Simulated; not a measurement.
**Stack of F-CC-F chair under graphene, upper layer turned by 180° in a perpendicular field**

Wanted: the out-of-plane response of the stack of F-CC-F chair under graphene, upper layer turned by 180°. A positive field points along +c.

Main program and level: unnamed code; plane-wave DFT, PBE-D3(BJ), built-in PAW, in the first sound run; inputs show where later runs differ.

**1. The starting structure**

The cell holds 6 atoms: 2 F and 4 C. Cell: a = 2.487 Å, b = 2.487 Å, c = 24.192 Å, α = 90.0°, β = 90.0°, γ = 120.0°. Regions: layer 1: F-CC-F chair, 4 atoms (2 F and 2 C); layer 2: graphene, 2 atoms (2 C). Vacuum lies along c.

**2. Relaxation**

The starting cell is a guess, so the in-plane lattice and the atoms are relaxed first, with the slab cut off from its images along the normal. The program lengthens the vector along the normal by itself, so c and the volume that it reports differ from the typed ones.

input.yaml

```yaml
crystal:
  lattice:
    - [2.4875, 0.0, 0.0]
    - [-1.24375, 2.1542381919, 0.0]
    - [0.0, 0.0, 24.1916666667]
  atoms:
    - { symbol: F, position: [0.6666666667, 0.3333333333, 0.3720289356] }
    - { symbol: C, position: [0.6666666667, 0.3333333333, 0.427006545] }
    - { symbol: C, position: [0.3333333333, 0.6666666667, 0.4479503961] }
    - { symbol: F, position: [0.3333333333, 0.6666666667, 0.5029280055] }
    - { symbol: C, position: [0.6666666667, 0.3333333333, 0.6279710644] }
    - { symbol: C, position: [0.0, 0.0, 0.6279710644] }
  periodic: [true, true, false]
kpoints:
  mp_grid: { grid: [18, 18, 1] }
hamiltonian:
  xc: pbe
  dispersion: d3bj
scf:
  occupations: { method: fermi_dirac, width: 0.05 }
  convergence: { dr2_threshold: 1.0e-09 }
relax:
  f_tol: 0.004
  max_steps: 90
  cell: {}
output:
  write_potential: true
  write_density: true
  volumetric_format: npy
```

Command:

```
dft run input.yaml --threads 4 --pin off --max-ram 6144MiB --backend cpu --events-out ev --progress --plain --runs-dir out
```

Numbers of over 12 decimals in the logs are rounded to 6 here.

Output:

```text
Warning: crystal.periodic: the lattice vector that does not repeat stood 0.000° off the slab's normal, 24.192 Å along it as the deck builds it. The run solves the slab on a vector along the normal, 36.183 Å long, with every atom where it was (on the deck's vector they left 18.00 Å outside them, and the widest stretch free of ions among them is 3.02 Å). A fractional position that the run reports is one of the run's ce [...]
Warning: relax.cell: scf.convergence.dr2_threshold = 1e-9 eV is looser than the 2.28859076601e-10 eV advised for a relaxation that steers and ends on the stress (1e-10 eV for each atom of the cell: 6, times the square of relax.cell.stress_2d_tol = 0.05 N/m over 16.2 Å (the atoms' height at the walk's start and 5 Å past either face), 3.088e-2 GPa, over a crystal's default 0.05). What an SCF threshold leaves in a stress goes as its square root, and in the free energy as the threshold itself, and one threshold admits the most on a small cell: [figures from the program's tests cut] Set scf.convergence.dr2_threshold to 2.28859076601e-10 eV or tighter. [rest of the remark cut]
crystal.periodic: the lattice vector that does not repeat stood 0.000° off the slab's normal, 24.192 Å along it as the deck builds it. The run solves the slab on a vector along the normal, 36.183 Å long, with every atom where it was (on the deck's vector they left 18.00 Å outside them, and the widest stretch free of ions among them is 3.02 Å). A fractional position that the run reports is one of the run's cell, which [...]
Engine: dft, aarch64-unknown-linux-gnu
Pseudopotentials: kind: paw
Pseudopotential: F, paw, valence charge 7, recommended cutoff 420 eV (normal), F.paw
Pseudopotential: C, paw, valence charge 4, recommended cutoff 420 eV (normal), C.paw
Functional definition: PBE
  parameter kappa = 0.804
  parameter beta = 0.066725
  exchange = pbe_x(kappa = kappa, mu = beta*pi^2/3)
  correlation = pbe_c(beta = beta)
Crystal: 6 atoms, lattice volume = 193.894 Å³
Basis set: ecut = 420 eV, 3643 PW (Γ), exchange–correlation on 36×36×486 points (8 copies of the dense FFT grid, shifted against one another)
Bands: 21, of which v1, the nominal top of the filled ones, is band 15 counted from 1 (14 counted from 0)
Symmetry: 6 space group operations
Space group: P3m1 (ITA 156), of the structure as read, at distance tolerance 5.8e-5 Å
k-points: 37 of 324 (time reversal used)
Non-local potential: F, projectors of the file, l = 0: 2, l = 1: 2, l = 2: 1
Non-local potential: C, projectors of the file, l = 0: 2, l = 1: 2, l = 2: 1
PAW form: soft (Blöchl's): semilocal exchange-correlation on the pseudo side does not see the compensation charge
PAW one-centre angular grid: F, 110 points (default); XC on 64 Gauss nodes
PAW one-centre angular grid: C, 110 points (default); XC on 64 Gauss nodes
Initial density: superposition of atomic densities (neutral atoms: chi_scale 0, normalization atom), corrected by the library's trained network
Initial wavefunctions: pseudopotential atomic-orbital guess
Functional: x = pbe(κ = 0.804, μ = 0.219515), c = pbe(β = 0.066725)
SCF iter   1: F=—  HF=-2618.475079 eV  |F-HF|=—  |Δ(HF+E_count)|=         —  Δρ=4.04e-3  dr2=4.90e-2  ethr=1.77e-3  ⟨swp⟩=11.9  Hψ=6630  notcnv=0  defer=13
preconditioner: auto → LDOS  [metal: Δε(μ)=0.000 eV  Ē_g=17.964 eV  σ=0.050 eV  W_gap=0.00  n_scr=22 (ndim 8)  ℏωp=14.6 eV  f_vac=0.739  D(μ)=0.12/eV (n_scr^D=2)  β→1.0]
SCF iter   2: F=—  HF=-2618.480933 eV  |F-HF|=—  |Δ(HF+E_count)|=   5.85e-3  Δρ=3.95e-3  dr2=1.01e-1  ethr=1.63e-4  ⟨swp⟩=5.9  Hψ=2605  notcnv=0  defer=55
SCF iter   3: F=—  HF=-2618.459060 eV  |F-HF|=—  |Δ(HF+E_count)|=   2.19e-2  Δρ=1.56e-3  dr2=1.14e-2  ethr=1.63e-4  ⟨swp⟩=4.1  Hψ=1961  notcnv=0  defer=49
SCF iter   4: F=—  HF=-2618.456571 eV  |F-HF|=—  |Δ(HF+E_count)|=   2.49e-3  Δρ=6.92e-4  dr2=1.51e-3  ethr=3.80e-5  ⟨swp⟩=3.5  Hψ=1872  notcnv=0  defer=45
SCF iter   5: F=—  HF=-2618.456159 eV  |F-HF|=—  |Δ(HF+E_count)|=   4.12e-4  Δρ=1.83e-4  dr2=4.54e-4  ethr=5.03e-6  ⟨swp⟩=2.9  Hψ=1453  notcnv=0  defer=45
SCF iter   6: F=—  HF=-2618.456030 eV  |F-HF|=—  |Δ(HF+E_count)|=   1.29e-4  Δρ=8.29e-5  dr2=2.82e-5  ethr=1.51e-6  ⟨swp⟩=3.1  Hψ=1338  notcnv=0  defer=45
SCF iter   7: F=—  HF=-2618.456042 eV  |F-HF|=—  |Δ(HF+E_count)|=   1.15e-5  Δρ=2.50e-5  dr2=8.44e-6  ethr=9.38e-8  ⟨swp⟩=3.7  Hψ=1841  notcnv=0  defer=46
SCF iter   8: F=—  HF=-2618.456042 eV  |F-HF|=—  |Δ(HF+E_count)|=   1.52e-7  Δρ=1.24e-5  dr2=1.41e-6  ethr=2.81e-8  ⟨swp⟩=2.6  Hψ=1248  notcnv=0  defer=45
SCF iter   9: F=—  HF=-2618.456096 eV  |F-HF|=—  |Δ(HF+E_count)|=   5.42e-5  Δρ=2.80e-6  dr2=1.49e-7  ethr=4.70e-9  ⟨swp⟩=2.8  Hψ=1357  notcnv=0  defer=45
SCF iter  10: F=-2618.456096 eV  HF=-2618.456096 eV  |F-HF|=4.97e-9  |Δ(HF+E_count)|=   1.08e-8  Δρ=7.65e-7  dr2=7.87e-10  ethr=3.33e-12  ⟨swp⟩=11.2  Hψ=7441  notcnv=0
SCF 1 converged in 10 iterations: F = -2618.456096 eV  dr2 = 7.87e-10
  greatest PAW one-centre occupation: 0.935 electrons in one spin orbital (limit 2), on the F atom at site 3 (counted from 0), in its partial waves of l = 0
relax step   1: F+E_penalty+E_count = -2618.45609598 eV  Δ(F+E_penalty+E_count) = +0.000e0 eV  max|allowed force component| = 1.769e0 eV/Å  Δτ_max = 0.0000 Å  P = +10.480 N/m  Ω = 193.894 Å³  fix = [c, alpha, beta]  reactions: c +0.000 N/m  (10 SCF iters, accepted)
Crystal: 6 atoms, lattice volume = 197.289 Å³
Basis set: ecut = 420 eV, 3883 PW (Γ), exchange–correlation on 36×36×486 points (8 copies of the dense FFT grid, shifted against one another)
Initial density: handed on by an earlier stage of this run
Initial wavefunctions: those handed on with the density
iter 1 solved again at ethr=1.75e-3 eV; its pass at ethr=3.10e-3 eV (dr2=5.24e-1 eV) is discarded
SCF iter   1: F=—  HF=-2618.676401 eV  |F-HF|=—  |Δ(HF+E_count)|=         —  Δρ=2.48e-2  dr2=5.28e-1  ethr=1.75e-3  ⟨swp⟩=1.6  Hψ=6316  notcnv=0
preconditioner: auto → LDOS  [insulator: Δε(μ)=0.859 eV  Ē_g=15.286 eV  σ=0.050 eV  W_gap=0.50  n_scr=22 (ndim 8)  ℏωp=13.5 eV  f_vac=0.732  D(μ)=0.12/eV (n_scr^D=2)  ε∞_Penn≈1.8  β→1.0]
SCF iter   2: F=—  HF=-2618.716421 eV  |F-HF|=—  |Δ(HF+E_count)|=   4.00e-2  Δρ=1.16e-2  dr2=5.93e-1  ethr=1.75e-3  ⟨swp⟩=5.1  Hψ=3155  notcnv=0  defer=41
SCF iter   3: F=—  HF=-2618.555353 eV  |F-HF|=—  |Δ(HF+E_count)|=   1.61e-1  Δρ=2.76e-3  dr2=3.63e-2  ethr=1.75e-3  ⟨swp⟩=4.3  Hψ=2029  notcnv=0  defer=50
SCF iter   4: F=—  HF=-2618.546404 eV  |F-HF|=—  |Δ(HF+E_count)|=   8.95e-3  Δρ=9.43e-4  dr2=2.84e-3  ethr=1.21e-4  ⟨swp⟩=3.7  Hψ=1929  notcnv=0  defer=49
[...]
relax step   6: F+E_penalty+E_count = -2618.56318544 eV  Δ(F+E_penalty+E_count) = -1.237e-4 eV  max|allowed force component| = 1.121e-2 eV/Å  Δτ_max = 0.0387 Å  P = -0.055 N/m  Ω = 199.218 Å³  energy of the carried Pulay correction = -8.687e-3 eV  fix = [c, alpha, beta]  reactions: c -0.000 N/m  (10 SCF iters, accepted)
relax step   7: F+E_penalty+E_count = -2618.56324472 eV  Δ(F+E_penalty+E_count) = -5.927e-5 eV  max|allowed force component| = 3.419e-4 eV/Å  Δτ_max = 0.0065 Å  P = -0.001 N/m  Ω = 199.189 Å³  energy of the carried Pulay correction = -8.641e-3 eV  fix = [c, alpha, beta]  reactions: c -0.000 N/m  (8 SCF iters, accepted)
relax step   8: F+E_penalty+E_count = -2618.57374949 eV  Δ(F+E_penalty+E_count) = -1.050e-2 eV  max|allowed force component| = 2.897e-3 eV/Å  Δτ_max = 0.0000 Å  P = +0.419 N/m  Ω = 199.189 Å³  fix = [c, alpha, beta]  reactions: c +0.000 N/m  stress off target by 4.19e-1 N/m on what of the cell is left free  SCF on the basis re-selected at this cell (its energy is not comparable with the rows above)  (8 SCF iters)
relax step   9: F+E_penalty+E_count = -2618.57342755 eV  Δ(F+E_penalty+E_count) = +3.219e-4 eV  max|allowed force component| = 4.891e-3 eV/Å  Δτ_max = 0.0002 Å  P = -0.017 N/m  Ω = 199.437 Å³  energy of the carried Pulay correction = -4.060e-4 eV  fix = [c, alpha, beta]  reactions: c -0.000 N/m  (6 SCF iters, accepted)
relax step  10: F+E_penalty+E_count = -2618.57344691 eV  Δ(F+E_penalty+E_count) = -1.936e-5 eV  max|allowed force component| = 1.223e-4 eV/Å  Δτ_max = 0.0002 Å  P = -0.000 N/m  Ω = 199.426 Å³  energy of the carried Pulay correction = -3.880e-4 eV  fix = [c, alpha, beta]  reactions: c -0.000 N/m  (5 SCF iters, accepted)
iter 1 solved again at ethr=2.83e-7 eV; its pass at ethr=3.10e-3 eV (dr2=8.50e-5 eV) is discarded
SCF iter   1: F=—  HF=-2618.573637 eV  |F-HF|=—  |Δ(HF+E_count)|=         —  Δρ=2.06e-5  dr2=3.58e-8  ethr=2.83e-7  ⟨swp⟩=5.9  Hψ=9839  notcnv=0
eigensolver tolerance schedule: the retry pair's looser diagonalisation over-reported the residual by 2370.57 of it (diagonalisation noise at 0.28 of the residual, at the tolerance the schedule requests for it); recorded, not acted on — ethr = c·dr2/N_el stays at c = 1.0e-1
preconditioner: auto → LDOS  [insulator: Δε(μ)=0.848 eV  Ē_g=17.506 eV  σ=0.050 eV  W_gap=0.58  n_scr=22 (ndim 8)  ℏωp=14.4 eV  f_vac=0.735  D(μ)=0.15/eV (n_scr^D=4)  ε∞_Penn≈1.7  β→1.0]
SCF iter   2: F=—  HF=-2618.573853 eV  |F-HF|=—  |Δ(HF+E_count)|=   2.16e-4  Δρ=4.06e-6  dr2=2.42e-8  ethr=1.19e-10  ⟨swp⟩=4.8  Hψ=2727  notcnv=0  defer=1
SCF iter   3: F=—  HF=-2618.573851 eV  |F-HF|=—  |Δ(HF+E_count)|=   2.01e-6  Δρ=2.97e-6  dr2=1.93e-8  ethr=8.08e-11  ⟨swp⟩=2.2  Hψ=1372  notcnv=0  defer=1
SCF iter   4: F=—  HF=-2618.573853 eV  |F-HF|=—  |Δ(HF+E_count)|=   1.64e-6  Δρ=1.15e-6  dr2=1.92e-9  ethr=6.44e-11  ⟨swp⟩=2.6  Hψ=1227  notcnv=0  defer=1
iter 5 met the thresholds in force, and the SCF goes on: an eigenvalue changes by 10.31 meV, over its tolerance of 1.11 meV (output.eigenvalues, Limitations)
SCF iter   5: F=-2618.573853 eV  HF=-2618.573853 eV  |F-HF|=9.40e-8  |Δ(HF+E_count)|=   2.76e-7  Δρ=2.49e-7  dr2=2.10e-10  ethr=3.33e-12  ⟨swp⟩=18.6  Hψ=7164  notcnv=0
SCF iter   6: F=-2618.573853 eV  HF=-2618.573853 eV  |F-HF|=1.96e-9  |Δ(HF+E_count)|=   9.23e-8  Δρ=4.72e-8  dr2=3.78e-12  ethr=1.00e-12  ⟨swp⟩=10.1  Hψ=5503  notcnv=0
SCF 11 converged in 6 iterations: F = -2618.573853 eV  dr2 = 3.78e-12
relax step  11: F+E_penalty+E_count = -2618.57385302 eV  Δ(F+E_penalty+E_count) = -4.061e-4 eV  max|allowed force component| = 1.359e-4 eV/Å  Δτ_max = 0.0000 Å  P = +0.006 N/m  Ω = 199.426 Å³  fix = [c, alpha, beta]  reactions: c +0.000 N/m  stress off target by 6.12e-3 N/m on what of the cell is left free  SCF on the basis re-selected at this cell (its energy is not comparable with the rows above)  (6 SCF iters)
basis re-selected at this cell: Δ(F+E_penalty+E_count) = -4.061e-4 eV, ΔP = +0.006 N/m vs the last step (what re-selecting the basis moved, of the pressure what is left beyond the Pulay correction that the steps carried, after the strain that the cell walked since its last selection, with what the two solves' SCF thresholds leave and, on support functions, any second-order correction that the steps lacked; it is no m [...]
WARN: The output density's exchange-correlation potential varies sharply where the density is thin. Do not read a vacuum level from v_tot or v_xc, or from such a field of the output density. On a cell that repeats whose density bears no net charge and no dipole along the vacuum's axis use v_es (v_loc + v_h of the components); under efield.dipole_correction with no amplitude use v_es + v_field, which holds any externa [...]
SCF converged after 6 iterations
an eigenvalue changed by more than its tolerance at an iteration that met the thresholds in force, so the SCF went on 1 time: the last check found none over its tolerance
Free energy (F): -2618.573853 eV
Harris-Foulkes:  -2618.573853 eV  (|F-HF|=1.96e-9)
Internal energy: -2618.572728 eV  (E = F + TS)
E sigma→0 (E₀):  -2618.573291 eV
Entropy (-TS):   -0.001125 eV (-0.188 meV/atom)
Fermi energy:    -4.501277 eV
--- Per-component energies (eV) ---
  E_band       = -490.288855
  E_kinetic    = 773.774593
  E_local      = -94567.653698  (includes V_loc(G=0)·N_el)
  E_nonlocal   = 253.872025
  E_hartree    = 46824.251542
  E_xc         = -350.128898
  E_vxc        = -440.630337  (∫ρ·V_xc dr)
  E_paw        = -797.455669  (= ΣΔE_a)
  E_vpaw       = -158.158615  (= ΣTr[D̂ρ^β])
  E_aug_tail   = 0.004070  (compensation charges beyond the density's cutoff)
  E_ewald      = 45245.322594
  E_disp       = -0.559287  (pairwise vdW)
  E_smearing   = -0.001125  (= −TS)
  E_closure    = 0.000000  (closes the sum)
  Σ components = -2618.573853   (vs F -2618.573853, Δ=0.00e0)
--- Forces (eV/Å), atoms counted from 1 ---
  atom   1  F     -0.00000000    -0.00000000    -0.00011765
  atom   2  C      0.00000000     0.00000000    -0.00004996
  atom   3  C      0.00000000    -0.00000000     0.00013540
  atom   4  F     -0.00000000     0.00000000     0.00005573
  atom   5  C      0.00000000    -0.00000000    -0.00012442
  atom   6  C      0.00000000     0.00000000     0.00009778
  max |Σ_I F_I| component: 3.12e-6 eV/Å
--- 2D stress c σ (N/m, compression-positive) ---
        0.006122      -0.000000      -0.000000
       -0.000000       0.006122      -0.000000
       -0.000000      -0.000000       0.000000
  P = ½ c Tr σ = 0.0061 N/m
--- Band table (eV; the first three rows and the last of 37) ---
  k-point 0: bands = [... 11 lower, -7.5517, -7.5517, -7.5496, -7.5496, -4.4522, -0.6881, -0.1570, 0.2030, ... 2 higher]
  k-point 1: bands = [... 11 lower, -7.8426, -7.7800, -7.6970, -7.6349, -4.2724, -0.5945, -0.0690, 0.2510, ... 2 higher]
  k-point 2: bands = [... 11 lower, -8.6401, -8.3488, -8.0845, -7.8534, -3.8569, -0.3164, 0.1503, 0.4145, ... 2 higher]
  k-point 36: bands = [... 11 lower, -11.4307, -11.4077, -10.8445, -4.4845, -4.4844, 1.3015, 1.3392, 3.4001, ... 2 higher]
  the weakly bound empty levels are not read free of the cell's end (no_gap_told)
--- Relaxed structure (9 steps of the walk, 8 accepted, 2 SCFs on fresh bases) ---
  F+E_penalty+E_count = -2618.57385302 eV   max|allowed force component| = 1.359e-4 eV/Å   (the final SCF, on the basis selected at the relaxed cell)
  cell:  # Å, volume = 199.4264 Å³
    - [2.522735, 0.0, 0]
    - [-1.261368, 2.184753, 0]
    - [0, 0, 36.183333]
  atoms:
    - { symbol: F, position: [0.666667, 0.333333, 0.246303] }
    - { symbol: C, position: [0.666667, 0.333333, 0.284223] }
    - { symbol: C, position: [0.333333, 0.666667, 0.297934] }
    - { symbol: F, position: [0.333333, 0.666667, 0.335859] }
    - { symbol: C, position: [0.666667, 0.333333, 0.422677] }
    - { symbol: C, position: [-4.317533984671337e-17, -8.635067969342674e-17, 0.422677] }
```

Wall time 80 s (4 threads of Arm Neoverse N1, shared host); peak memory 0.55 GiB; 5.1 min of CPU time.

Relaxation path:

```
step  energy less that of the first step (eV)  largest force component (eV/Å)  volume (Å³)
   1                                   0.0000                          1.7695       193.89
   2                                  -0.0898                          0.7396       197.29
   3                                  -0.1058                          0.2022       199.36
   4                                  -0.1054                          0.2506       199.29
   5                                  -0.1070                          0.0052       199.17
   6                                  -0.1071                          0.0112       199.22
   7                                  -0.1071                          0.0003       199.19
  8*                                  -0.1177                          0.0029       199.19
   9                                  -0.1173                          0.0049       199.44
  10                                  -0.1174                          0.0001       199.43
 11*                                  -0.1178                          0.0001       199.43
```

Relaxation steps marked * repeat the geometry before them on a plane-wave basis chosen anew for their cell, so energy and pressure can jump there. Relaxation step 4 was tried and not accepted.

Forces are held to the 6 operations that the run works with; a distortion that breaks them can't arise in this run.

```
cell as run  before  after  change
      a (Å)   2.487  2.523  +1.4 %
      b (Å)   2.487  2.523  +1.4 %
```

The atoms that moved most (Å, along periodic axes as changes of fractional coordinates times the final cell, across vacuum about the mean position):

```
atom     dx     dy      dz  length
  C5  0.000  0.000   0.102   0.102
  C6  0.000  0.000   0.102   0.102
  F1  0.000  0.000  -0.088   0.088
  C3  0.000  0.000  -0.056   0.056
  C2  0.000  0.000  -0.046   0.046
  F4  0.000  0.000  -0.014   0.014
```

The relaxed structure:

```cif
data_structure
_symmetry_space_group_name_H-M 'P 1'
_symmetry_Int_Tables_number 1
_cell_length_a 2.5227
_cell_length_b 2.5227
_cell_length_c 36.1833
_cell_angle_alpha 90.000
_cell_angle_beta 90.000
_cell_angle_gamma 120.000
_cell_volume 199.43
loop_
_atom_site_label
_atom_site_type_symbol
_atom_site_fract_x
_atom_site_fract_y
_atom_site_fract_z
_atom_site_occupancy
F1 F 0.66667 0.33333 0.24630 1
C2 C 0.66667 0.33333 0.28422 1
C3 C 0.33333 0.66667 0.29793 1
F4 F 0.33333 0.66667 0.33586 1
C5 C 0.66667 0.33333 0.42268 1
C6 C 0.00000 0.00000 0.42268 1
```

This step gave:

```yaml
energy_at_zero_smearing: -2618.5733 eV
```

The lattice constant a goes from 2.487 to 2.523 Å.

(Continued in part 2 of 4.)

[Logs are printed without paths, hosts, clocks, repeated set-up lines and the standing remarks that a program may print on its own settings, such as how far it seeks lower states.]

[Hosts, paths, dates, database ids (printed as entryN), source tags and the programs' standing remarks are cut or masked in the printed files.]

[Maps of the electrostatic potential energy from the program leave out the sawtooth potential of an applied field or a dipole correction, so their vacuum need not be flat; planar profiles and work functions include it.]
